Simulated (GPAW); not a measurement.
# STM contrast on 1T-GeClI monolayer

Wanted: filled- and empty-state images of 1T-GeClI monolayer, with its work function.

Calculated with GPAW 26.7.0; GPAW, PAW setups; layer in a repeated cell with vacuum, relaxation of atoms and in-plane cell, in the first sound run; inputs show where later runs differ.

## Step 1: The structure

The cell holds 3 atoms: 1 I, 1 Ge and 1 Cl. Its edges and angles: a = 3.684 Å, b = 3.684 Å, c = 18.301 Å, α = 90.0°, β = 90.0°, γ = 120.0°. Vacuum lies along c.

## Step 2: Relaxation

Forces are removed first; all later runs use this geometry.

run.py

```python
import json
import numpy as np
from ase import Atoms
from ase.filters import FrechetCellFilter
from ase.optimize import BFGS
from gpaw import GPAW, PW

slab = Atoms(
    ['I', 'Ge', 'Cl'],
    positions=[
        [1.84214, 1.06356, 8.00000],
        [0.00000, 0.00000, 9.40637],
        [-0.00000, 2.12711, 10.30080]],
    cell=[[3.68427, 0.0, 0.0], [-1.84214, 3.19067, 0.0], [0.0, 0.0, 18.3008]],
    pbc=[True, True, True])

slab.calc = GPAW(mode=PW(600), xc='PBE', kpts={'size': (9, 9, 1), 'gamma': True},
                 occupations={'name': 'fermi-dirac', 'width': 0.05}, nbands='200%',
                 convergence={'density': 1e-05}, maxiter=200,
                 symmetry={'tolerance': 1e-3}, txt='slab.txt')
result = {}
# The in-plane cell is free; stress needs a cell that repeats along all three vectors
path = []
opt = BFGS(FrechetCellFilter(slab, mask=[1, 1, 0, 0, 0, 1]), maxstep=0.2)
opt.attach(lambda: path.append((slab.get_potential_energy(), slab.positions.tolist(), slab.get_forces().tolist())))
result['relaxed'] = bool(opt.run(fmax=0.02, steps=45))
result['path'] = path
result['cell'] = slab.cell.tolist()
print('in-plane lattice', slab.cell.cellpar().round(4)[[0, 1, 5]])
energy = slab.get_potential_energy()
fermi = slab.calc.get_fermi_level()
v = slab.calc.get_electrostatic_potential().mean((0, 1)) - fermi
n = slab.calc.get_pseudo_density().mean((0, 1))
L = slab.cell[2, 2]
z = np.arange(len(v)) * L / len(v)
low, high = slab.positions[:, 2].min(), slab.positions[:, 2].max()
below, above = np.interp([low - 5.8, high + 5.8], z, v)
slopes = [np.interp(x, z, np.gradient(v, z)) for x in (low - 5.8, high + 5.8)]
eps = np.array([[slab.calc.get_eigenvalues(k, s) for k in range(len(slab.calc.get_ibz_k_points()))]
                for s in range(slab.calc.get_number_of_spins())]) - fermi
top, bottom = eps[eps < 0].max(), eps[eps > 0].min()
dipole = slab.get_dipole_moment()[2]
print(f'energy {energy:.4f} eV, Fermi level {fermi:.4f} eV, dipole {dipole:.5f} e A')
print(f'potential 5.8 A off the faces, from the Fermi level: lower {below:.4f} eV, upper {above:.4f} eV')
print(f'slope of the potential there: lower {slopes[0]:.5f}, upper {slopes[1]:.5f} eV/A')
print(f'nearest levels on the mesh: {top:.4f} and {bottom:.4f} eV')
print('magnetic moment', round(slab.get_magnetic_moment(), 3))
result.update(energy=energy, fermi=fermi, dipole=dipole, below=below, above=above, slopes=slopes, edges=[top, bottom],
              z=z.tolist(), v=v.tolist(), n=n.tolist(), positions=slab.positions.tolist(),
              forces=slab.get_forces(apply_constraint=False).tolist(), moments=slab.get_magnetic_moments().tolist())
json.dump(result, open('result.json', 'w'))
```

Started as:

```
> OMP_NUM_THREADS=1 OPENBLAS_NUM_THREADS=1 python run.py
```

The log of the run:

```text
Step          Energy          fmax
BFGS:    0       -5.953942        6.197234
BFGS:    1       -7.476753        3.989894
BFGS:    2       -9.135860        1.392249
BFGS:    3       -9.405750        0.660099
BFGS:    4       -9.450615        0.347689
BFGS:    5       -9.455921        0.292094
BFGS:    6       -9.459916        0.201080
BFGS:    7       -9.464204        0.147625
BFGS:    8       -9.466085        0.110641
BFGS:    9       -9.466827        0.115747
BFGS:   10       -9.467569        0.134906
BFGS:   11       -9.468878        0.136358
BFGS:   12       -9.470562        0.098798
BFGS:   13       -9.471673        0.037826
BFGS:   14       -9.472023        0.010783
in-plane lattice [  4.1226   4.1226 120.0001]
energy -9.4720 eV, Fermi level -1.9757 eV, dipole -0.07555 e A
potential 5.8 A off the faces, from the Fermi level: lower 4.9306 eV, upper 5.1110 eV
slope of the potential there: lower -0.05129, upper -0.05111 eV/A
nearest levels on the mesh: -1.5417 and 1.0542 eV
magnetic moment 0.0
```

The job ended after 5.3 min (1 thread of AMD EPYC 7R13 (Zen 3), shared host; peak memory 0.38 GiB).

This step gave:

* dipole along the normal: -0.07555 e·Å
* levels nearest the Fermi level on the mesh: -1.542, 1.054 eV from the Fermi level

Table of electrostatic potential energy of an electron (without an applied field's), less the Fermi level, planar mean by z:

| z (Å) | electrostatic potential energy of an electron (without an applied field's), less the Fermi level, planar mean (eV) |
| --- | --- |
| 0.0 | 5.02 |
| 0.5 | 5.00 |
| 1.0 | 4.97 |
| 1.5 | 4.94 |
| 2.0 | 4.92 |
| 2.5 | 4.89 |
| 3.0 | 4.87 |
| 3.5 | 4.84 |
| 4.0 | 4.81 |
| 4.5 | 4.78 |
| 5.0 | 4.74 |
| 5.5 | 4.62 |
| 6.0 | 4.20 |
| 6.5 | 2.41 |
| 7.0 | -4.25 |
| 7.5 | -14.7 |
| 8.0 | -8.06 |
| 8.5 | -1.65 |
| 9.0 | -5.26 |
| 9.5 | -9.58 |
| 10.0 | -3.55 |
| 10.5 | -7.55 |
| 11.0 | -5.71 |
| 11.5 | 2.84 |
| 12.0 | 4.86 |
| 12.5 | 5.22 |
| 13.0 | 5.27 |
| 13.5 | 5.26 |
| 14.0 | 5.24 |
| 14.5 | 5.22 |
| 15.0 | 5.19 |
| 15.5 | 5.16 |
| 16.0 | 5.14 |
| 16.5 | 5.11 |
| 17.0 | 5.09 |
| 17.5 | 5.06 |
| 18.0 | 5.04 |

The pseudo valence density, planar mean oscillates, so the rows of the table below give means over windows of 1 Å about each position, cut where the curve ends. Its maxima inside the range that stand out by 2 % of the span (Å: e/Å³): 7.1: 0.257, 8.0: 0.287, 10.5: 0.369, 11.0: 0.325. Its minima: 7.5: 0.132, 9.4: 0.0176, 10.8: 0.314.

Pseudo valence density, planar mean against z; means over each step:

| z (Å) | pseudo valence density, planar mean (e/Å³) |
| --- | --- |
| 3 | 4.6e-6 |
| 4 | 9.3e-5 |
| 5 | 0.00190 |
| 6 | 0.0358 |
| 7 | 0.195 |
| 8 | 0.229 |
| 9 | 0.155 |
| 10 | 0.270 |
| 11 | 0.289 |
| 12 | 0.0452 |
| 13 | 0.00170 |
| 14 | 6.5e-5 |
| 15 | 2.6e-6 |

The relaxation lowered the energy of the cell by 3.52 eV (energies extrapolated to zero smearing; the optimiser's log prints free energies). The largest force left on a free atom is 0.0058 eV/Å.

## Step 3: The slab's potential

The work function is the vacuum plateau of the electrostatic potential less the Fermi level; a dipole layer lets the two faces have plateaus of their own.

This step: GPAW, PAW setups; slab in vacuum (GPAW 26.7.0).

The cell differs from the one that the last finished run ended in (c 18.301 → 19.177 Å).

run.py

```python
import json
import numpy as np
from ase import Atoms
from ase.dft.stm import STM
from gpaw import GPAW, PW

slab = Atoms(
    ['I', 'Ge', 'Cl'],
    positions=[
        [2.06129, 1.19009, 8.00000],
        [-0.00000, 0.00000, 9.83776],
        [0.00000, 2.38016, 11.17703]],
    cell=[[4.12257, 0.0, 0.0], [-2.06129, 3.57025, 0.0], [0.0, 0.0, 19.177]],
    pbc=[True, True, False])

slab.calc = GPAW(mode=PW(400), xc='PBE', kpts={'size': (9, 9, 1), 'gamma': True},
                 occupations={'name': 'fermi-dirac', 'width': 0.05}, nbands='200%',
                 convergence={'density': 1e-05}, maxiter=200,
                 poissonsolver={'dipolelayer': 'xy'},
                 symmetry={'tolerance': 1e-3}, txt='slab.txt')
result = {}
energy = slab.get_potential_energy()
fermi = slab.calc.get_fermi_level()
v = slab.calc.get_electrostatic_potential().mean((0, 1)) - fermi
n = slab.calc.get_pseudo_density().mean((0, 1))
L = slab.cell[2, 2]
z = np.arange(len(v)) * L / len(v)
low, high = slab.positions[:, 2].min(), slab.positions[:, 2].max()
below, above = np.interp([low - 5.8, high + 5.8], z, v)
slopes = [np.interp(x, z, np.gradient(v, z)) for x in (low - 5.8, high + 5.8)]
eps = np.array([[slab.calc.get_eigenvalues(k, s) for k in range(len(slab.calc.get_ibz_k_points()))]
                for s in range(slab.calc.get_number_of_spins())]) - fermi
top, bottom = eps[eps < 0].max(), eps[eps > 0].min()
dipole = slab.get_dipole_moment()[2]
print(f'energy {energy:.4f} eV, Fermi level {fermi:.4f} eV, dipole {dipole:.5f} e A')
print(f'potential 5.8 A off the faces, from the Fermi level: lower {below:.4f} eV, upper {above:.4f} eV')
print(f'slope of the potential there: lower {slopes[0]:.5f}, upper {slopes[1]:.5f} eV/A')
print(f'nearest levels on the mesh: {top:.4f} and {bottom:.4f} eV')
print('magnetic moment', round(slab.get_magnetic_moment(), 3))
result.update(energy=energy, fermi=fermi, dipole=dipole, below=below, above=above, slopes=slopes, edges=[top, bottom],
              z=z.tolist(), v=v.tolist(), n=n.tolist(), positions=slab.positions.tolist(),
              forces=slab.get_forces(apply_constraint=False).tolist(), moments=slab.get_magnetic_moments().tolist())

# Images need the states of the whole zone, up to time reversal
slab.calc = slab.calc.fixed_density(symmetry={'point_group': False}, txt='states.txt', nbands='290%',
                                    convergence={'bands': 'CBM+1.3'})
stm = STM(slab)
result['stm'] = []
for bias in [-1.0, 1.0]:
    height = high + 3.5
    current = stm.get_averaged_current(bias, height)
    x, y, h = stm.scan(bias, current)
    i, f = divmod(height / L * stm.ldos.shape[2], 1)
    I = abs((1 - f) * stm.ldos[:, :, int(i)] + f * stm.ldos[:, :, int(i) + 1])
    print(f'bias {bias} V: mean current at 3.5 A {current:.4e}, corrugation {np.ptp(h):.4f} A')
    result['stm'].append(dict(bias=bias, current=current, h=(h - high).tolist(), I=I.tolist()))
json.dump(result, open('result.json', 'w'))
```

The log of the run:

```text
energy -9.4381 eV, Fermi level -2.0649 eV, dipole -0.05523 e A
potential 5.8 A off the faces, from the Fermi level: lower 4.6304 eV, upper 5.3182 eV
slope of the potential there: lower -0.00011, upper 0.00012 eV/A
nearest levels on the mesh: -1.6019 and 0.9956 eV
magnetic moment 0.0
bias -1.0 V: mean current at 3.5 A 0.0000e+00, corrugation 0.0000 A
bias 1.0 V: mean current at 3.5 A 1.2041e-07, corrugation 0.3997 A
```

Elapsed: 37 s, on 1 thread; peak memory 0.38 GiB.

This step gave:

- dipole along the normal: -0.05523 e·Å
- levels nearest the Fermi level on the mesh: -1.602, 0.9956 eV from the Fermi level
- upper work function: 5.318 eV
- lower work function: 4.630 eV
- corrugation 1: 0.3997 Å
- upper ionisation energy: 6.920 eV

The electrostatic potential energy of an electron (without an applied field's), less the Fermi level, planar mean by z:

z (Å), electrostatic potential energy of an electron (without an applied field's), less the Fermi level, planar mean (eV) and a bar from the least value:
```
      0.0        5.0 #############################
      0.5        4.6 #############################
      1.0        4.6 #############################
      1.5        4.6 #############################
      2.0        4.6 #############################
      2.5        4.6 #############################
      3.0        4.6 #############################
      3.5        4.6 #############################
      4.0        4.6 #############################
      4.5        4.6 #############################
      5.0        4.6 #############################
      5.5        4.6 #############################
      6.0        4.5 #############################
      6.5        4.0 ############################
      7.0        1.9 #########################
      7.5       -5.8 ##############
      8.0      -15.1 
      8.5       -6.8 ############
      9.0       -1.7 ####################
      9.5       -6.3 #############
     10.0       -9.0 #########
     10.5       -3.4 #################
     11.0       -8.6 #########
     11.5       -4.2 ################
     12.0        3.3 ###########################
     12.5        4.9 #############################
     13.0        5.2 ##############################
     13.5        5.3 ##############################
     14.0        5.3 ##############################
     14.5        5.3 ##############################
     15.0        5.3 ##############################
     15.5        5.3 ##############################
     16.0        5.3 ##############################
     16.5        5.3 ##############################
     17.0        5.3 ##############################
     17.5        5.3 ##############################
     18.0        5.3 ##############################
     18.5        5.3 ##############################
     19.0        5.1 ##############################
```

The pseudo valence density, planar mean oscillates, so the rows of the table below give means over windows of 1 Å about each position, cut where the curve ends. Its maxima inside the range that stand out by 2 % of the span (Å: e/Å³): 7.5: 0.258, 8.5: 0.292, 10.9: 0.370. Its minima: 8.1: 0.145, 9.8: 0.0190.

Table of pseudo valence density, planar mean by z; means over each step:

| z (Å) | pseudo valence density, planar mean (e/Å³) |
| --- | --- |
| 4 | 2.7e-5 |
| 5 | 5.3e-4 |
| 6 | 0.0107 |
| 7 | 0.132 |
| 8 | 0.206 |
| 9 | 0.231 |
| 10 | 0.157 |
| 11 | 0.335 |
| 12 | 0.143 |
| 13 | 0.00752 |
| 14 | 2.7e-4 |
| 15 | 9.9e-6 |

Tip height over the top atom over a1 and a2. Sample bias 1 V, constant current at the mean current 3.5 Å over the top atom.

Ten even steps from '_' (3.21 Å) to '@' (3.61 Å):
```
@@@@@@%%####****++++++++****####%%@@@@@@
@@@@%%####**++++======++++**####%%@@@@@@
@@%%####**++==--::::--==++**####%%@@@@@@
%%####**++==--::..::--==++**####%%@@@@@@
####**++==--..____..--==++**####%%@@@@%%
##**++==--..______..--==++**##%%%%%%%%%%
##**++--::________::--++**######%%%%####
**++==::..______..::==++**####%%%%%%####
**++==::::....::::==++****####%%%%####**
**++==----------==++**########%%########
**++++========++++**########%%%%########
****++++++++++******####%%%%%%%%%%####**
##************##########%%%%%%%%########
######################%%%%%%%%%%########
############%%##%%%%%%%%%%%%%%%%%%%%##%%
%%%%%%%%%%%%%%%%%%%%####%%####%%%%%%%%%%
@@@@@@@@@@@@%%%%%%############%%%%%%@@@@
@@@@@@@@@@@@%%##################%%@@@@@@
@@@@@@@@@@%%%%####**####**####%%%%@@@@@@
@@@@@@@@%%######**********######%%@@@@@@
```
Columns: a1 from 0 to 0.95; rows upwards: a2 from 0 to 0.95.

Local density of states summed over the bias window over a1 and a2. Sample bias 1 V, constant height 3.5 Å over the top atom.

Ten even steps from '_' (0.83 × 1e-7 arbitrary) to '@' (1.52 × 1e-7 arbitrary):
```
@@@@@@##**++==------------==++**##@@@@@@
@@@@%%**++==--::::::::::--==++**%%@@@@@@
%%##**++==--::........::--==++**##%%@@@@
##**++==--....______....--==++**##%%@@%%
**++==--....________....--==++**##%%%%##
++==--::..__________..::--==++**######**
++--::..____________..::--++****####****
==--::..__________..::--==++****##****++
==--::..________..::--==++++********++++
==--::..........::--==++++++******++++++
==--::::....::::--==++++************++++
==--------------==++++****######****++++
++============++++++++**########**++++++
++++++++++++++**********######**********
************************####************
####%%############**************########
%%@@@@%%%%%%####****++****++****####%%%%
@@@@@@@@@@%%##****++++++++++****##%%@@@@
@@@@@@@@%%##****++++++++++++****##%%@@@@
@@@@@@%%##**++++==========++++**##%%@@@@
```
Columns: a1 from 0 to 0.95; rows upwards: a2 from 0 to 0.95.

The layer is gapped, so the Fermi level lies somewhere inside the gap, set by smearing and numerics, and these work functions are no property of the material; the band edges below the vacuum level are. The potential is flat to 1.2e-4 eV/Å where it is read, so the vacuum is wide enough. At -1 V the search found no usable constant-current contour near the set height, since the window lies inside the gap and carries no current, so the printed corrugation is no image; it is left out.

## Step 4: A changed run

One more run, with changed settings.

Changes to run.py since step 3:

```diff
@@ -3,4 +3,4 @@
 from ase import Atoms
-from ase.dft.stm import STM
 from gpaw import GPAW, PW
+from gpaw.external import ConstantElectricField
 
@@ -17,4 +17,5 @@
                  occupations={'name': 'fermi-dirac', 'width': 0.05}, nbands='200%',
-                 convergence={'density': 1e-05}, maxiter=200,
+                 convergence={'density': 1e-05}, maxiter=75,
                  poissonsolver={'dipolelayer': 'xy'},
+                 external=ConstantElectricField(3.0, [0, 0, 1]),
                  symmetry={'tolerance': 1e-3}, txt='slab.txt')
@@ -42,16 +43,2 @@
               forces=slab.get_forces(apply_constraint=False).tolist(), moments=slab.get_magnetic_moments().tolist())
-
-# Images need the states of the whole zone, up to time reversal
-slab.calc = slab.calc.fixed_density(symmetry={'point_group': False}, txt='states.txt', nbands='290%',
-                                    convergence={'bands': 'CBM+1.3'})
-stm = STM(slab)
-result['stm'] = []
-for bias in [-1.0, 1.0]:
-    height = high + 3.5
-    current = stm.get_averaged_current(bias, height)
-    x, y, h = stm.scan(bias, current)
-    i, f = divmod(height / L * stm.ldos.shape[2], 1)
-    I = abs((1 - f) * stm.ldos[:, :, int(i)] + f * stm.ldos[:, :, int(i) + 1])
-    print(f'bias {bias} V: mean current at 3.5 A {current:.4e}, corrugation {np.ptp(h):.4f} A')
-    result['stm'].append(dict(bias=bias, current=current, h=(h - high).tolist(), I=I.tolist()))
 json.dump(result, open('result.json', 'w'))
```

The log of the run:

```text
energy -11.8762 eV, Fermi level -6.8038 eV, dipole 2.07093 e A
potential 5.8 A off the faces, from the Fermi level: lower 24.2857 eV, upper 0.5598 eV
slope of the potential there: lower -1.77821, upper 0.03027 eV/A
nearest levels on the mesh: -0.0478 and 0.1179 eV
magnetic moment 0.0
```

Elapsed: 43 s, on 1 thread; peak memory 0.3 GiB.

The run finished. A setting was moved off its sound value on purpose, so it serves as a test and not as the result.

The fault put into the input: a field far too strong (field = 3.0).

The two runs compared:

| quantity | this run | sound run | difference |
| --- | --- | --- | --- |
| dipole along the normal (e·Å) | 2.0709 | -0.055234 | 2.13 |

The dipole along the normal changes sign: 2.07 e·Å against -0.0552 e·Å.

## Step 5: Outcome

| Quantity | Value |
| --- | --- |
| work function, upper and lower face (Fermi level placed in the gap by the smearing) | 5.318 and 4.630 eV |
| ionisation energy from the upper face (highest filled level on the mesh) | 6.92 eV |
| electron affinity from the upper face (lowest empty Kohn-Sham level on the mesh) | 4.32 eV |
| dipole along the normal | -0.0552 e Å |
| corrugation at 1 V | 0.400 Å |

What this shows: At 1 V the tip height varies by 0.40 Å over the cell. Negative sample bias images filled states, positive bias empty ones. The two faces differ by 0.69 eV, the step that the slab's dipole makes (e p/(ε0 A) gives 0.68 eV), so the dipole layer is needed. The levels nearest the Fermi level on the mesh lie 2.60 eV apart, so the slab is gapped there: the smearing puts the Fermi level inside the gap, and from either face the ionisation energy is the work function plus 1.6 eV. Both are Kohn-Sham levels on the mesh, and semilocal gaps are too small, so the affinity tends to come out too large and the ionisation energy too small. The images are of Tersoff-Hamann type: an s-wave tip, no tip-sample forces, heights closer than in a microscope. The starting lattice was a guess from atomic radii; the relaxation moved it by 12 %. With elements this heavy, spin-orbit coupling can move band edges by tenths of an eV. The relaxation of atoms and cell ran in a fully periodic cell without the dipole layer, so the atoms of this polar layer felt a small spurious field. Biases count from a Fermi level whose place in the gap is arbitrary, so only their reach past the band edges has a meaning. The layer's cell and atoms come from the relaxation; spin-orbit coupling and temperature are left out.

[Logs are printed without paths, hosts, clocks, repeated set-up lines and the standing remarks that a program may print on its own settings, such as how far it seeks lower states.]

[Hosts, paths, dates, database ids (printed as entryN), source tags and the programs' standing remarks are cut or masked in the printed files.]
